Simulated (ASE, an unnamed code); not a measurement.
# BN(111) slab, H on both faces (150 atoms): cheaper and dearer calculations compared, part 3 of 3

One fixed geometry of BN(111) slab, H on both faces (150 atoms) is solved on a ladder of settings. A setting counts as converged where the r.m.s. difference of forces stays under 1 % of the r.m.s. force.

unnamed code; Kohn-Sham DFT, PBE, PAW (set soft_2), plane waves.

The cell: 50 B, 50 N and 50 H. Beside vacuum, support functions can miss their usual error bounds without a warning. Only the Γ point is sampled in the main run, in a cell whose shortest periodic width is 11 Å.

So far. Step 8 (Support functions low): Forces differ from the reference by 4.5 meV/Å r.m.s., 0.45 % of their size, within a tolerance of 1 %; the energy by -3.7 meV/atom. It took 2.9 min and 11 cycles; the reference's time can't be set against it, since the two runs asked for unlike analyses. Step 9 (Changed: scf.lower_state_search = "off"): Forces differ from the reference by 0 meV/Å r.m.s., 0 % of their size. The change had no effect here: energy, forces and cycles are those of the reference.

## 11. What the reference run shows

With the settings judged, the reference run is read for its physics.

Length of the force by element:

```tsv
element	coordination	atoms	mean length of the force (eV/Å)	spread	least	most
B	all	50	1.59	0.629	0.362	3.42
H	all	50	0.882	0.985	0.0766	5.94
N	all	50	1.85	1.07	0.353	5.97
```

Intrinsic-atomic-orbital charges by element:

```tsv
element	coordination	atoms	mean charge (e)	spread	least	most
B	all	50	0.193	0.123	0.0589	0.327
H	all	50	0.144	0.0957	0.0311	0.277
N	all	50	-0.338	0.0549	-0.437	-0.272
```

By region:

```tsv
region	atoms	mean length of the force (eV/Å)	net charge (e)
slab	100	1.72	-7.21
hydrogen	50	0.882	7.21
```

States in the cell by windows of 1 eV, zero at the Fermi level; the larger projections on atomic orbitals stand beside the total:

```tsv
from (eV)	to (eV)	total	N p	B p	H s	hydrogen	B s
-14	-12	0.0	0.0	0.0	0.0	0.0	0.0
-12	-11	2.1	1.2	0.1	0.3	0.3	0.3
-11	-10	36.0	21.7	6.3	2.4	2.4	4.2
-10	-9	35.9	22.9	3.2	5.2	5.2	3.4
-9	-8	23.1	14.8	5.2	0.7	0.7	1.5
-8	-7	36.9	22.9	6.4	1.6	1.6	4.8
-7	-6	27.0	15.2	5.7	2.5	2.5	2.0
-6	-5	48.1	30.3	12.7	1.9	1.9	2.2
-5	-4	35.0	23.4	9.6	0.9	0.9	0.7
-4	-3	28.0	19.5	5.2	0.8	0.8	1.4
-3	-2	12.0	8.8	3.0	0.0	0.0	0.0
-2	-1	46.3	14.7	15.7	13.2	13.2	1.6
-1	0	19.7	5.8	6.7	6.1	6.1	0.7
0	1	2.0	0.4	0.1	0.6	0.6	0.0
1	2	12.0	1.7	0.6	3.9	3.9	0.1
2	3	0.7	0.1	0.0	0.3	0.3	0.0
3	4	23.3	1.7	1.9	6.5	6.5	0.1
4	5	14.1	0.5	0.6	1.2	1.2	0.0
```

Between -22 and -14 eV lie 100 more states.

The levels nearest the highest filled one (over half full), pooled over k-points and spins:

```tsv
level less the highest filled one (eV)	occupation
-0.360	2
-0.325	2
-0.247	2
-0.167	2
-0.0529	2
0	2
1.15	0
1.84	0
1.91	0
1.95	0
1.95	0
1.98	0
```

Planar average of the electrostatic potential energy along the normal, with the Fermi level as zero, after a running mean with a triangular window 4 Å wide at its base:

```tsv
height (Å)	potential energy (eV)
0.0	4.19
0.4	3.94
1.0	3.59
1.4	3.34
2.0	2.99
2.4	2.73
2.8	2.47
3.4	2.09
3.8	1.75
4.3	1.08
4.8	0.34
5.2	-0.95
5.7	-3.70
6.2	-6.00
6.7	-8.62
7.1	-9.97
7.6	-10.46
8.1	-10.02
8.5	-9.45
9.1	-8.40
9.5	-6.87
10.0	-4.59
10.5	-1.00
10.9	1.70
11.5	4.65
11.9	5.83
12.3	6.29
12.9	6.43
13.3	6.30
13.9	5.99
14.3	5.74
14.7	5.48
15.3	5.14
15.7	4.88
16.3	4.54
16.7	4.28
```

ELF in the ca plane at fractional y = 0.000, with atoms of N and H within 0.2 Å of it. It is the smooth field of the valence electrons, not physical close to the nuclei.

Ten even steps from '0' (0.00) to '9' (0.99), each cell a mean:
```
00000000000015898757610121001100000000000000
00000000000001233466424676346741000000000000
00000000000000000244235787458852000000000000
00000000000002677678511343112210000000000000
00000000000016999625510000000000000000000000
00000000000014788767511232111100000000000000
00000000000000012355324787457741000000000000
00000000000000111345324787357741000000000000
00000000000014787767511232111100000000000000
00000000000026999614510000000000000000000000
00000000000003677678511343112210000000000000
00000000000000001244335787458851000000000000
00000000000000222466324676346631000000000000
00000000000015898657510121001000000000000000
00000000000026999625510000000000000000000000
00000000000002565678512454223210000000000000
00000000000000000244235787458741000000000000
00000000000001343577423575235420000000000000
00000000000026999746510010000000000000000000
00000000000026999746610011000000000000000000
00000000000002454577522565335420000000000000
00000000000000000134235788458851000000000000
00000000000002455678512354224310000000000000
00000000000026999625510000000000000000000000
```
Columns run along c (16.8 Å), rows up along a (12.8 Å). Atoms in or near the plane, at fractional coordinates: N at (0.42, 0.00), N at (0.42, 0.20), N at (0.42, 0.40), N at (0.42, 0.60), N at (0.42, 0.80), H at (0.36, 0.00), H at (0.36, 0.20), H at (0.36, 0.40), H at (0.36, 0.60), H at (0.36, 0.80).

Electrostatic potential energy in the ca plane at fractional y = 0.000, with atoms of N and H within 0.2 Å of it. With pseudopotentials it is smooth inside the atoms' cores, unlike the true potential.

Ten even steps from '0' (-33 eV) to '9' (7 eV), each cell a mean:
```
99999888888888743201588888999999999999999999
99999888888888888766678767899999999999999999
99999888888888888876677656799999999999999999
99999888888888766434788888899999999999999999
99999888888888600000588888999999999999999999
99999888888888755202688888899999999999999999
99999888888888888776678766799999999999999999
99999888888888888776678766799999999999999999
99999888888888755312688888899999999999999999
99999888888888600000588888999999999999999999
99999888888888766423688888899999999999999999
99999888888888888776678766789999999999999999
99999888888888888766678766799999999999999999
99999888888888744201688888899999999999999999
99999888888888611000588888999999999999999999
99999888888888877534688888899999999999999999
99999888888888888775578766799999999999999999
99999888888888887755678877899999999999999999
99999888888888733100588888999999999999999999
99999888888888722100588888999999999999999999
99999888888888877655678877899999999999999999
99999888888888888876578765789999999999999999
99999888888888877644688877899999999999999999
99999888888888711000588888999999999999999999
```
Columns run along c (16.8 Å; values clipped at the 3rd and 97th percentile), rows up along a (12.8 Å). Atoms in or near the plane, at fractional coordinates: N at (0.42, 0.00), N at (0.42, 0.20), N at (0.42, 0.40), N at (0.42, 0.60), N at (0.42, 0.80), H at (0.36, 0.00), H at (0.36, 0.20), H at (0.36, 0.40), H at (0.36, 0.60), H at (0.36, 0.80).

Mean intrinsic-atomic-orbital charges: B +0.19, H +0.14, N -0.34 e. Charges this small depend on the projection, at times even in sign. By these charges the region 'hydrogen' has given 7.2 e to 'slab'; where the regions aren't neutral units, this includes their ionic charge. The potential slopes across the vacuum by 0.61 eV/Å: the slab bears a dipole, and with periodic images along the normal there is no flat vacuum level to read.

## 12. Local order

Bonds and neighbours are counted at the geometry of the runs.

Normalised to the volume that the atoms fill. g(r), total and by pair (bins of 0.2 Å):

```tsv
r (Å)	total	B-B	B-H	B-N	H-H	H-N	N-N
0.90	0.15	0.00	0.00	0.00	0.00	0.68	0.00
1.10	1.04	0.00	1.61	0.00	0.00	3.08	0.00
1.30	0.25	0.00	1.14	0.00	0.00	0.00	0.00
1.50	2.20	0.00	0.00	9.87	0.00	0.00	0.00
1.70	0.28	0.00	0.00	1.24	0.00	0.00	0.00
1.90	0.00	0.00	0.00	0.00	0.00	0.00	0.00
2.10	0.57	0.00	2.48	0.00	0.00	0.07	0.00
2.30	0.52	0.00	0.09	0.00	0.00	2.23	0.00
2.50	2.98	9.90	0.00	0.00	6.65	0.00	10.30
2.70	0.98	0.81	0.63	0.00	0.50	2.93	0.45
2.90	1.32	0.00	2.31	3.46	0.00	0.16	0.00
3.10	0.68	0.00	0.00	3.04	0.00	0.00	0.00
3.30	0.35	0.00	1.06	0.00	0.00	0.52	0.00
3.50	0.54	0.54	0.49	0.00	0.00	1.47	0.39
3.70	0.39	1.25	0.41	0.00	0.00	0.00	1.40
3.90	0.99	0.00	0.76	3.71	0.00	0.00	0.00
4.10	0.32	0.00	0.65	0.06	0.00	0.74	0.00
4.30	0.83	0.85	0.92	0.00	0.38	1.89	0.69
4.50	1.62	3.93	1.15	0.00	2.01	1.12	4.09
4.70	0.70	0.00	0.86	2.12	0.00	0.14	0.00
4.90	0.21	0.00	0.00	0.00	0.10	0.91	0.00
5.10	1.04	1.79	0.95	0.00	2.60	0.64	1.79
5.30	1.03	0.00	1.62	2.40	0.00	0.63	0.00
5.50	0.46	0.00	0.74	0.05	0.03	1.27	0.00
5.70	0.46	1.43	0.02	0.00	0.70	0.26	1.43
5.90	0.30	0.00	0.00	1.33	0.00	0.00	0.00
6.10	0.32	0.02	0.33	0.00	0.57	0.83	0.00
6.30	0.36	0.58	0.60	0.02	0.64	0.09	0.59
```

Bonds by pair of elements; cutoffs follow the first minimum of g(r), held within bounds set by covalent radii, and pairs that aren't listed don't count as bonded:

```tsv
pair A-B	cutoff (Å)	bonds	mean length (Å)	spread (Å)	shortest (Å)	B about A	A about B
B-H	1.44	25	1.19	0.033	1.12	0.5	0.5
B-N	1.89	175	1.57	0.028	1.48	3.5	3.5
H-N	1.27	25	1.02	0.031	0.923	0.5	0.5
```

How many atoms have how many bonded neighbours:

```tsv
element	mean	1	4
B	4	0	50
H	1	50	0
N	4	0	50
```

Bond angles, per cent of each kind in bins of 5°:

```tsv
angle (°)	B-N-B	N-B-N	B-N-H	H-B-N
100–105	0.4	0.0	0.0	0.0
105–110	62.7	62.2	58.7	64.0
110–115	36.9	37.8	41.3	36.0
```

Bond angles (no mean is given where the spread exceeds 20°):

```tsv
angle	count	mean (°)	spread (°)
B-N-B	225	109	1.5
N-B-N	225	110	1.5
B-N-H	75	110	2.1
H-B-N	75	109	1.9
```

First main peaks of g(r), for some of the pairs, lie near 2.56 Å (B-B), 1.19 Å (B-H), 1.57 Å (B-N), 2.56 Å (H-H), 1.02 Å (H-N) and 2.56 Å (N-N). With the cutoffs above, all B atoms have 4, all H atoms have 1 and all N atoms have 4 bonded neighbours. The B-N-B angle averages 109° with a spread of 1.5°.

A closer look about N50, which bears the longest force: 10 atoms, nearest first, numbered in the order of the input, with positions taken from that point.

```tsv
atom	x	y	z	distance (Å)	bonds	intrinsic-atomic-orbital charge (e)	Fx	Fy	Fz (eV/Å)
N50	0.00	0.00	0.00	0.00	4	-0.44	0.50	-0.58	5.92
H125	-0.01	-0.01	-0.92	0.92	1	0.28	-0.04	-0.05	-5.94
B29	0.00	1.46	0.56	1.57	4	0.32	1.15	-0.04	1.87
B25	-1.25	-0.75	0.58	1.57	4	0.32	0.24	-0.48	1.64
B45	1.30	-0.77	0.55	1.61	4	0.32	-0.33	0.54	1.48
N30	-2.51	-0.03	0.04	2.52	4	-0.39	-0.56	0.27	0.38
N34	-1.25	2.21	0.02	2.53	4	-0.39	-0.39	-0.39	0.30
N70	2.56	0.00	0.05	2.56	4	-0.40	0.71	-0.88	0.94
N32	0.01	1.44	2.13	2.57	4	-0.29	0.53	0.83	-1.77
N54	1.33	2.20	0.06	2.57	4	-0.39	-0.59	-0.02	-0.63
```

The column of bonds counts only the pairs B-H within 1.44 Å, B-N within 1.89 Å, H-N within 1.27 Å; other neighbours, such as metal atoms beside each other in a compound, aren't counted, and periodic images can show an atom twice.

## 13. Outcome

```
free energy per atom                             : -185.9246 eV/atom
r.m.s. force component                           : 1.013 eV/Å
gap (highest filled to lowest empty level) : 1.15 eV
wall time of the 8 DFT runs                      : 20 min
```

**Reading.** Tightening the reference moves its forces by 0.26 % with a cutoff of 500 eV and 0.78 % with the k-mesh 2×2×1, within the tolerance. Of the other numerical variants, support functions medium (0.44 %) and support functions low (0.45 %) stay within 1 % of the reference. Scf.lower_state_search = "off" had no effect here: forces stay within 0.002 meV/Å and the energy within 0.002 meV/atom. Among the changes of functional, dispersion, potentials or spin set against this reference, functional RPBE moves the forces most, by 66 meV/Å r.m.s. (6.5 %). At 150 atoms the fastest of the runs at a preset level, support functions low, takes roughly 3.8 times the time of plane waves (whose run also made extra analyses, so the like-for-like ratio is larger), in 11 SCF cycles against 9. Differences between support functions and plane waves include what basis error the plane-wave run still has.

The highest filled and lowest empty levels differ by 1.15 eV (at Γ alone); states at the surface or the caps may set this spacing. With the cutoffs above, all B atoms have 4, all H atoms have 1 and all N atoms have 4 bonded neighbours.

**Limits.** The geometry was built by rule, was displaced at random and isn't relaxed at this level: its force components are 1.0 eV/Å r.m.s. The slab bears a dipole and has periodic images along its normal, so a spurious field crosses the vacuum.

Wall times in the study that this comes from, which may hold more runs than are used here (BHN, 150 atoms), on shared hosts:

| program | run | level | k-mesh | cutoff | hardware | runs | wall time |
| --- | --- | --- | --- | --- | --- | --- | --- |
| ASE | building the cell | – | – | – | 1 thread of Intel Xeon at 2.80GHz (Skylake/Cascade Lake) | 1 | 1.6 s |
| unnamed code | SCF and DOS | PBE | 1×1×1 | 420 eV | 4 threads of Arm Neoverse V1 | 2 | 42 to 46 s each |
| unnamed code | SCF and DOS | PBE | 1×1×1 | 1320 eV | 4 threads of Arm Neoverse V1 | 1 | 7.1 min |
| unnamed code | SCF and DOS | RPBE | 1×1×1 | 420 eV | 4 threads of Arm Neoverse V1 | 1 | 42 s |
| unnamed code | SCF and DOS | PBE, medium-accuracy support functions | 1×1×1 | 420 eV | 4 threads of Arm Neoverse V1 | 1 | 3.3 min |
| unnamed code | SCF and DOS | PBE | 1×1×1 | 500 eV | 4 threads of Arm Neoverse V1 | 1 | 55 s |
| unnamed code | SCF and DOS | PBE | 2×2×1 | 420 eV | 4 threads of Arm Neoverse V1 | 1 | 3.5 min |
| unnamed code | SCF and DOS | PBE, low-accuracy support functions | 1×1×1 | 420 eV | 4 threads of Arm Neoverse V1 | 1 | 2.9 min |

[Logs are printed without paths, hosts, clocks, repeated set-up lines and the standing remarks that a program may print on its own settings, such as how far it seeks lower states.]

[Hosts, paths, dates, database ids (printed as entryN), source tags and the programs' standing remarks are cut or masked in the printed files.]
